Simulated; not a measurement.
# (CdS)2(CdSe)2 [001] superlattice, started as zinc blende: phonons and vibrational spectra

How does (CdS)2(CdSe)2 [001] superlattice, started as zinc blende vibrate, and is this structure a minimum?

Main program and level: unnamed code; DFT LDA, scalar-relativistic, plane waves, PAW.

This is a report of a sequence of runs, with most program output left out.

The structure was built from a prototype and need not be the compound's stable phase.

## Step 1: Starting point

The structure is tetragonal, space group P-4m2 (No. 115). The conventional cell has a = 4.197 Å, b = 4.197 Å, c = 11.870 Å, α = 90.00°, β = 90.00°, γ = 90.00°. Nearest to Cd lie 2 Se at 2.57 Å and 2 S at 2.57 Å. Nearest to Cd lie 4 S at 2.57 Å. Cd has 4 Se at 2.57 Å nearest. Nearest to S lie 4 Cd at 2.57 Å. Nearest to Se lie 4 Cd at 2.57 Å. Farther neighbours and most contacts between anions are not listed.

## Step 2: Coarse relaxation

The start is far from rest, so a relaxation with loose tolerances brings it close first.

File input.yaml:

```yaml
crystal:
  lattice:
    - [2.9675, 2.9675, 0.0]
    - [-2.9675, 2.9675, 0.0]
    - [0.0, 0.0, 11.87]
  atoms:
    - { symbol: Cd, position: [0.0, 0.0, 0.0] }
    - { symbol: Cd, position: [0.5, 0.5, 0.25] }
    - { symbol: Cd, position: [0.0, 0.0, 0.5] }
    - { symbol: Cd, position: [0.5, 0.5, 0.75] }
    - { symbol: S, position: [0.5, 0.0, 0.125] }
    - { symbol: S, position: [1.0, 0.5, 0.375] }
    - { symbol: Se, position: [0.5, 0.0, 0.625] }
    - { symbol: Se, position: [1.0, 0.5, 0.875] }
kpoints:
  mp_grid: { grid: [6, 6, 2] }
hamiltonian:
  xc: lda
scf:
  occupations: { method: gaussian, width: 0.1 }
output:
  forces: true
  stress: true
  eigenvalues: true
relax:
  adjacent_minimum: "off"
  f_tol: 0.05
  max_steps: 80
  cell: { stress_tol: 0.5 }
```

Launch:

```bash
> dft run input.yaml --threads 4 --pin off --max-ram 14336MiB --backend cpu --events-out ev --progress --plain --runs-dir out
```

Wall time 23 s (4 threads of Arm Neoverse V2, shared host); peak memory 0.72 GiB.

The steps of the relaxation:

```tsv
step	energy less that of the first step (eV)	largest force component (eV/Å)	pressure (GPa)	volume (Å³)
1	0.0000	0.6281	-1.39	209.06
2	-0.1226	0.1354	0.14	202.95
3	-0.1357	0.0103	-0.06	203.59
4*	-0.1349	0.0102	-0.06	203.59
```

Relaxation steps marked * repeat the geometry before them on a plane-wave basis chosen anew for their cell, so energy and pressure can jump there.

Forces are held to the 8 operations that the run works with; a distortion that breaks them can't arise in this run.

```tsv
conventional cell, symmetrised	before	after	change
a (Å)	4.197	4.166	-0.7 %
b (Å)	4.197	4.166	-0.7 %
c (Å)	11.870	11.732	-1.2 %
volume (Å³/atom)	26.13	25.45	-2.6 %
```

The atoms that moved most (Å, as changes of fractional coordinates times the final cell):

```tsv
atom	dx	dy	dz	length
Cd1	0.000	0.000	0.149	0.149
Cd3	0.000	0.000	-0.149	0.149
S5	0.000	0.000	0.076	0.076
S6	0.000	0.000	-0.076	0.076
Se8	0.000	0.000	0.075	0.075
Se7	0.000	0.000	-0.075	0.075
```

Numbers from this step:

```yaml
pressure: -0.05571 GPa
volume_per_atom: 25.45 Å³
gap_on_the_k_mesh: 0.6147 eV
direct_gap_on_mesh: 0.6147 eV
```

In this step the volume went from 26.13 to 25.45 Å³/atom.

## Step 3: Bringing the structure to rest

Harmonic phonons are second derivatives at a point where the forces vanish, and they are wanted at zero stress, so atoms and cell are relaxed first.

File input.yaml:

```yaml
crystal:
  lattice:
    - [2.9455594364, 2.9455594364, 0.0]
    - [-2.9455594364, 2.9455594364, 0.0]
    - [0.0, 0.0, 11.732296297]
  atoms:
    - { symbol: Cd, position: [0.0, 0.0, 0.0127151338] }
    - { symbol: Cd, position: [0.5, 0.5, 0.25] }
    - { symbol: Cd, position: [0.0, 0.0, 0.4872848662] }
    - { symbol: Cd, position: [0.5, 0.5, 0.75] }
    - { symbol: S, position: [0.5, 0.0, 0.1314505525] }
    - { symbol: S, position: [1.0, 0.5, 0.3685494475] }
    - { symbol: Se, position: [0.5, 0.0, 0.6186357955] }
    - { symbol: Se, position: [1.0, 0.5, 0.8813642045] }
kpoints:
  mp_grid: { grid: [6, 6, 2] }
hamiltonian:
  xc: lda
scf:
  occupations: { method: gaussian, width: 0.02 }
output:
  forces: true
  stress: true
  eigenvalues: true
  write_density: true
  write_potential: true
  elf: true
  volumetric_format: npy
relax:
  adjacent_minimum: "off"
  f_tol: 0.005
  max_steps: 80
  cell: { stress_tol: 0.05 }
```

The job ended after 20 s (4 threads; peak memory 0.71 GiB).

Little changed from the start: no atom moved by 0.005 Å and no cell edge by 0.1 %.

Numbers from this step:

```yaml
pressure: 0.004500 GPa
gap_on_the_k_mesh: 0.6148 eV
volume_per_atom: 25.42 Å³
direct_gap_on_mesh: 0.6148 eV
```

Valence density in the ac plane at fractional y = 0.000, with atoms of Cd and S and Se within 0.2 Å of it. It is the smooth field of the valence electrons, not physical close to the nuclei.

Ten steps, logarithmic in the rise over the least value, from '_' (0 e/Å³) to '@' (26 e/Å³), each cell a mean:
```
####==::____________..::++##
--::..________________..::::
____________________________
____________________________
____________________________
____________________________
__________..........________
______....--==++==::..______
______..--++@@@@%%==::..____
........--++%%@@##==::......
++==::::::--====--::::::--==
@@%%++--..............--**%%
@@%%++--..__________..--##%%
**++--..______________..==++
....____________________....
____________________________
____________________________
____________________________
________....::::....________
______..::--------::..______
____....::--::..----::..____
--::..::::----------::..::::
%%##==::::::::::::::::--++##
@@%%**--..............==##@@
```
Columns run along a (4.2 Å), rows up along c (11.7 Å). Atoms in or near the plane, at fractional coordinates: Cd at (0.00, 0.01), Cd at (0.00, 0.49), S at (0.50, 0.13), Se at (0.50, 0.62).

Electrostatic potential energy in the ac plane at fractional y = 0.000, with atoms of Cd and S and Se within 0.2 Å of it. With pseudopotentials it is smooth inside the atoms' cores, unlike the true potential.

Ten even steps from '0' (-27 eV) to '9' (13 eV), each cell a mean:
```
12468999998632
56789999999876
99999999999999
99999999999999
99999999999999
99999999999999
99999988899999
99997544458999
99984467536899
88884466536888
34677544467754
01358888887421
01358999997420
33579999998743
78899999999987
99999999999999
99999999999999
99999999999999
99999877889999
99997410158999
99984001017899
56786200037876
12468766787532
00258999997420
```
Columns run along a (4.2 Å; values clipped at the 3rd and 97th percentile), rows up along c (11.7 Å). Atoms in or near the plane, at fractional coordinates: Cd at (0.00, 0.01), Cd at (0.00, 0.49), S at (0.50, 0.13), Se at (0.50, 0.62).

ELF in the ac plane at fractional y = 0.000, with atoms of Cd and S and Se within 0.2 Å of it. It is the smooth field of the valence electrons, not physical close to the nuclei.

Ten even steps from '0' (0.01) to '9' (0.87), each cell a mean:
```
65421111112346
22211000001222
11100000000011
00000000000000
00000000000000
00001233220000
00135677764200
00368888887520
01578742588731
11379843688621
43237888885223
87422577642357
97531222222368
54321100012234
21110000001112
00000000000000
00000000000000
00001344321000
00136788875200
01368987898620
11479810489621
22259965898422
65325899973246
98532355432368
```
Columns run along a (4.2 Å), rows up along c (11.7 Å). Atoms in or near the plane, at fractional coordinates: Cd at (0.00, 0.01), Cd at (0.00, 0.49), S at (0.50, 0.13), Se at (0.50, 0.62).

In this step the volume went from 25.45 to 25.42 Å³/atom.

## Step 4: Tight relaxation

Phonons need a cell at rest on their own settings, so the relaxation is repeated with tight tolerances on forces and stress on the k mesh and occupations of the first response run.

File input.yaml:

```yaml
crystal:
  lattice:
    - [2.9439723166, 2.9439723166, 0.0]
    - [-2.9439723166, 2.9439723166, 0.0]
    - [0.0, 0.0, 11.7335161081]
  atoms:
    - { symbol: Cd, position: [0.0, 0.0, 0.0128799616] }
    - { symbol: Cd, position: [0.5, 0.5, 0.25] }
    - { symbol: Cd, position: [0.0, 0.0, 0.4871200384] }
    - { symbol: Cd, position: [0.5, 0.5, 0.75] }
    - { symbol: S, position: [0.5, 0.0, 0.1315282146] }
    - { symbol: S, position: [1.0, 0.5, 0.3684717854] }
    - { symbol: Se, position: [0.5, 0.0, 0.6185794747] }
    - { symbol: Se, position: [1.0, 0.5, 0.8814205253] }
kpoints:
  mp_grid: { grid: [8, 8, 2] }
hamiltonian:
  xc: lda
scf:
  occupations: { method: fixed }
output:
  forces: true
  stress: true
  eigenvalues: true
relax:
  adjacent_minimum: "off"
  f_tol: 0.001
  max_steps: 60
  cell: { stress_tol: 0.01 }
```

It took 38 s on 4 threads; peak memory 0.78 GiB.

Relaxation path:

```tsv
step	energy less that of the first step (eV)	largest force component (eV/Å)	pressure (GPa)	volume (Å³)
1	0.0000	0.0018	0.00	203.39
2	0.0000	0.0004	0.00	203.40
3	0.0000	0.0006	0.00	203.39
4*	0.0000	0.0006	0.00	203.39
```

Relaxation steps marked * repeat the geometry before them on a plane-wave basis chosen anew for their cell, so energy and pressure can jump there.

Forces are held to the 8 operations that the run works with; a distortion that breaks them can't arise in this run.

```tsv
conventional cell, symmetrised	before	after	change
a (Å)	4.163	4.161	-0.1 %
b (Å)	4.163	4.161	-0.1 %
c (Å)	11.734	11.749	+0.1 %
volume (Å³/atom)	25.42	25.42	+0.0 %
```

Numbers from this step:

* pressure: 0.001015 GPa
* gap on the k-mesh: 0.6138 eV
* direct gap on mesh: 0.6138 eV

The largest force component left is 0.59 meV/Å and the pressure is 0.001 GPa, within the tolerances set. The cell now holds 25.42 Å³/atom.

## Step 5: Linear response at the zone centre

The zone centre is the only wavevector solved here; it holds the modes that light can see, as far as symmetry allows. The response to a homogeneous field gives the Born charges and the dielectric tensor, and its change with displacement the Raman tensors.

File input.yaml:

```yaml
crystal:
  lattice:
    - [2.9420529536, 2.9420529536, 0.0]
    - [-2.9420529536, 2.9420529536, 0.0]
    - [0.0, 0.0, 11.748986164]
  atoms:
    - { symbol: Cd, position: [0.0, 0.0, 0.0128495767] }
    - { symbol: Cd, position: [0.5, 0.5, 0.25] }
    - { symbol: Cd, position: [0.0, 0.0, 0.4871504233] }
    - { symbol: Cd, position: [0.5, 0.5, 0.75] }
    - { symbol: S, position: [0.5, 0.0, 0.1314939835] }
    - { symbol: S, position: [1.0, 0.5, 0.3685060165] }
    - { symbol: Se, position: [0.5, 0.0, 0.6185995244] }
    - { symbol: Se, position: [1.0, 0.5, 0.8814004756] }
kpoints:
  mp_grid: { grid: [8, 8, 2] }
hamiltonian:
  xc: lda
scf:
  occupations: { method: fixed }
output:
  eigenvalues: true
phonons:
  method: dfpt
  dielectric: true
  rigid_motions: translations
  raman: true
```

Wall time 39 min (4 threads); peak memory 4.2 GiB; 2.5 h of CPU time.

This step gave:

```
sum-rule residual before enforcement                    : 3.43e-5 eV/Å²
miss of the charge sum rule                             : 0.04704 e
estimated error of the dielectric tensor                : 0.9567
estimated error of the Born charges                     : 0.3561 e
point group                                             : -42m
highest optical mode at the zone centre (no LO-TO term) : 284.6 cm⁻¹
lowest optical zone-centre mode                         : 38.14 cm⁻¹
mean high-frequency dielectric constant                 : 7.484
largest Born charge (third of the trace)                : -2.265 e
mean static dielectric constant                         : 10.65
top of the zone-centre spectrum with the field          : 284.6 cm⁻¹
```

Without the LO-TO term. Patterns of degenerate modes are one choice out of their space. The modes at Γ (shares of kinetic energy by element, %):

```tsv
mode	frequency (cm⁻¹)	symmetry	Cd %	S %	Se %
1	0.0	acoustic	67	10	24
2	0.0	acoustic	67	10	24
3	0.0	acoustic	67	10	24
4	38.1	E	70	1	29
5	38.1	E	70	1	29
6	43.2	E	77	9	15
7	43.2	E	77	9	15
8	52.4	E	85	13	2
9	52.4	E	85	13	2
10	97.2	A1	74	6	20
11	98.0	B2	78	7	15
12	147.0	B2	100	0	0
13	180.3	E	38	0	62
14	180.3	E	38	0	62
15	188.0	E	31	0	68
16	188.0	E	31	0	68
17	190.8	B2	39	5	56
18	196.6	A1	19	2	80
19	253.4	E	18	81	1
20	253.4	E	18	81	1
21	262.4	B2	16	78	5
22	275.6	E	14	86	0
23	275.6	E	14	86	0
24	284.6	A1	7	93	0
```

Displacements in mode 4 (38.1 cm⁻¹), the largest set to 1:
```
Cd1 -0.16 -0.21  0.00
Cd2 -0.31 -0.34  0.00
Cd3 -0.56 -0.57  0.00
Cd4  0.91  1.00  0.00
S5  -0.11 -0.14  0.00
S6  -0.29 -0.30  0.00
Se7 -0.48 -0.41  0.00
Se8  0.80  0.76  0.00
```

Displacements in mode 20 (253.4 cm⁻¹), the largest set to 1:
```
Cd1 -0.22 -0.22  0.00
Cd2 -0.19 -0.24  0.00
Cd3  0.03 -0.02  0.00
Cd4  0.02  0.02  0.00
S5   0.81  1.00  0.00
S6   0.73  0.94  0.00
Se7 -0.04 -0.06  0.00
Se8 -0.06 -0.08  0.00
```

High-frequency dielectric tensor, which the program warns is not settled by the k meshes in reach. Tensor:

```tsv
	x	y	z
x	7.493	0	0
y	0	7.493	0
z	0	0	7.466
```

Static dielectric tensor, which the program warns is not settled by the k meshes in reach. Tensor:

```tsv
	x	y	z
x	10.65	0	0
y	0	10.65	0
z	0	0	10.63
```

Optical modes at the zone centre, without and with the macroscopic field of the longitudinal modes; each column is sorted by frequency, so a row need not hold one and the same mode. Modes with and without the field, by row:

```tsv
rank among optical modes	no field (cm⁻¹)	q along (1, 0, 0) (cm⁻¹)	q along (0, 0, 1) (cm⁻¹)
1	38.1	38.1	38.1
2	38.1	38.1	38.1
3	43.2	43.2	43.2
4	43.2	43.2	43.2
5	52.4	52.4	52.4
6	52.4	52.4	52.4
7	97.2	97.2	97.2
8	98	98	98.1
9	147	147	147
10	180.3	180.3	180.3
11	180.3	188	180.3
12	188	188	188
13	188	190.8	188
14	190.8	195.1	196.6
15	196.6	196.6	210.9
16	253.4	253.4	253.4
17	253.4	262.4	253.4
18	262.4	275.3	275.6
19	275.6	275.6	275.6
20	275.6	279.4	282.8
21	284.6	284.6	284.6
```

Born charge (rows field, columns displacement) (e), principal values of the symmetric part by kind of site:

```tsv
atom	atoms with these values	low	middle	high	mean
Cd1	2	2.13	2.17	2.21	2.17
Cd2	1	2.19	2.19	2.27	2.22
Cd4	1	2.05	2.14	2.14	2.11
S5	2	-2.28	-2.26	-2.26	-2.27
Se7	2	-2.07	-2.07	-2.06	-2.07
```

In full for Cd4:

```
2.14 0.00 0.00
0.00 2.14 0.00
0.00 0.00 2.05
```

Transverse modes. Lines of the infrared spectrum (strongest = 100):

```tsv
position (cm⁻¹)	relative intensity
38	0.0
43	0.0
52	0.0
97	0.0
98	0.2
147	0.0
180	70
188	0.2
191	48
197	0.0
253	100
262	37
276	0.2
285	0.0
```

Activity x (w_L - w)^4 (n + 1)/w, 532 nm, 300 K; the log calls the Raman tensors unconverged in the k mesh, so the heights are rough; the tensors are static ones, while 532 nm light lies above the computed direct gap, where resonance would change the heights; modes without the macroscopic field alone. Raman lines, with heights relative to the strongest:

```tsv
position (cm⁻¹)	relative intensity
38	18
43	14
52	5.5
97	100
98	2.0
147	0.1
180	0.5
188	1.4
191	1.6
197	65
253	32
262	33
276	1.6
285	53
```

Before it was imposed, the acoustic sum rule was missed by 3.4e-5 eV/Å² and the charge sum rule by 0.047 e. The charge miss is large and points to the mesh or the basis. The lowest optical mode is real, 38.1 cm⁻¹.

The log warns of the k mesh: “the force constants stand on the 8×8×2 k-mesh, whose period is 7.82 times the interband length at k = (0.0000, 0.0000, 0.0000), direct gap 0.614 eV, under 14: take them and everything formed from them as unconverged”.

## Step 6: Another isotope, element Cd, natural mass 112.414 amu

An isotope changes the mass and not the force constants, so no new electronic calculation is needed; the shifts show which modes move this element.

The same force constants with the mass of Cd changed from 112.414 to 115.905 u (phonopy, no LO-TO term). Both lists are sorted by frequency; levels can cross, so a row need not hold one and the same mode. Modes under 3 cm⁻¹ are left out. Isotope shifts, by row:

```tsv
q	rank	natural mass (cm⁻¹)	changed mass (cm⁻¹)
0 0 0	4	38.14	37.73
0 0 0	5	38.14	37.73
0 0 0	6	43.17	42.66
0 0 0	7	43.17	42.66
0 0 0	8	52.41	51.72
0 0 0	9	52.41	51.72
0 0 0	10	97.22	96.12
0 0 0	11	97.95	96.79
0 0 0	12	147	144.8
0 0 0	13	180.3	179.2
0 0 0	14	180.3	179.2
0 0 0	15	188	187.1
0 0 0	16	188	187.1
0 0 0	17	190.8	189.7
0 0 0	18	196.6	196
0 0 0	19	253.4	252.7
0 0 0	20	253.4	252.7
0 0 0	21	262.4	261.7
0 0 0	22	275.6	275
0 0 0	23	275.6	275
0 0 0	24	284.6	284.3
```

A mode of this element alone would shift by -1.52 %. The highest zone-centre frequency without the field goes from 284.6 to 284.3 cm⁻¹ (-0.1 %). The product of the frequency ratios over all optical modes at Γ is 0.858; the product rule, (m/m′)^(3k/2) (M′/M)^(3/2) with k = 4 such atoms and M the mass of the cell, gives 0.858.

## Step 7: Isotope substitution, element S, natural mass 32.06 amu

The same for S, from 32.06 to 33.97 u.

A mode of this element alone would shift by -2.85 %. The highest zone-centre frequency without the field goes from 284.6 to 277.1 cm⁻¹ (-2.6 %). The product of the frequency ratios over all optical modes at Γ is 0.848; the product rule, (m/m′)^(3k/2) (M′/M)^(3/2) with k = 2 such atoms and M the mass of the cell, gives 0.848.

## Step 8: Another isotope, element Se, natural mass 78.971 amu

The same for Se, from 78.97 to 81.92 u.

The same force constants with the mass of Se changed from 78.971 to 81.917 u (phonopy, no LO-TO term). Both lists are sorted by frequency; levels can cross, so a row need not hold one and the same mode. Modes under 3 cm⁻¹ are left out. Isotope shifts, by row:

```tsv
q	rank	natural mass (cm⁻¹)	changed mass (cm⁻¹)
0 0 0	4	38.14	37.93
0 0 0	5	38.14	37.93
0 0 0	6	43.17	43.05
0 0 0	7	43.17	43.05
0 0 0	8	52.41	52.39
0 0 0	9	52.41	52.39
0 0 0	10	97.22	96.85
0 0 0	11	97.95	97.68
0 0 0	12	147	147
0 0 0	13	180.3	178.2
0 0 0	14	180.3	178.2
0 0 0	15	188	185.7
0 0 0	16	188	185.7
0 0 0	17	190.8	188.9
0 0 0	18	196.6	193.7
0 0 0	19	253.4	253.4
0 0 0	20	253.4	253.4
0 0 0	21	262.4	262.1
0 0 0	22	275.6	275.6
0 0 0	23	275.6	275.6
0 0 0	24	284.6	284.6
```

A mode of this element alone would shift by -1.81 %. The highest zone-centre frequency without the field goes from 284.6 to 284.6 cm⁻¹ (+0.0 %). The product of the frequency ratios over all optical modes at Γ is 0.907; the product rule, (m/m′)^(3k/2) (M′/M)^(3/2) with k = 2 such atoms and M the mass of the cell, gives 0.908.

## Step 9: Outcome

| Quantity | Value |
| --- | --- |
| space group after relaxation (within 0.01 Å) | P-4m2 |
| volume per atom | 25.4 Å³ |
| gap on the k-mesh | 0.614 eV |
| highest optical mode at the zone centre (no LO-TO term) | 285 cm⁻¹ |
| top of the zone-centre spectrum with the field | 285 cm⁻¹ |
| lowest optical zone-centre mode | 38.1 cm⁻¹ |
| mean high-frequency dielectric constant | 7.48 |
| mean static dielectric constant | 10.6 |
| largest Born charge (third of the trace) | -2.27 e |
| imaginary modes at Γ (the only wavevector solved) | none |

In words: The structure is stable against zone-centre distortions, since no mode there is imaginary; other wavevectors were not solved, so zone-boundary instabilities are untested. Without the field, the optical modes at Γ span 38 to 285 cm⁻¹. No dispersion was computed. The highest mode in this list at Γ, 284.6 cm⁻¹, is mostly motion of S (93 % of the kinetic energy). The macroscopic field leaves the top of the zone-centre spectrum where it is. Lattice motion raises the mean dielectric constant from 7.484 to 10.65. The strongest infrared line is at 253 cm⁻¹. Averaged over orientations, the strongest Raman line at 532 nm and 300 K is at 97 cm⁻¹. The tensors are the static, non-resonant ones, while 532 nm light (2.33 eV) lies above the computed gap. With the field response the log warns that the k mesh is coarse for the force constants too, so the frequencies may not be converged. In this run the field response is not settled by the k meshes in reach, so its dielectric tensor, Born charges and longitudinal modes are rough. The program warns that the Raman tensors are not converged in the k mesh, so the intensities are rough. The starting cell was built on a prototype and not taken from a measurement, so the phase need not exist. These are harmonic frequencies at zero temperature: anharmonic shifts, linewidths and thermal expansion are left out.

[Logs are printed without paths, hosts, clocks, repeated set-up lines and the standing remarks that a program may print on its own settings, such as how far it seeks lower states.]

[Hosts, paths, dates, database ids (printed as entryN), source tags and the programs' standing remarks are cut or masked in the printed files.]
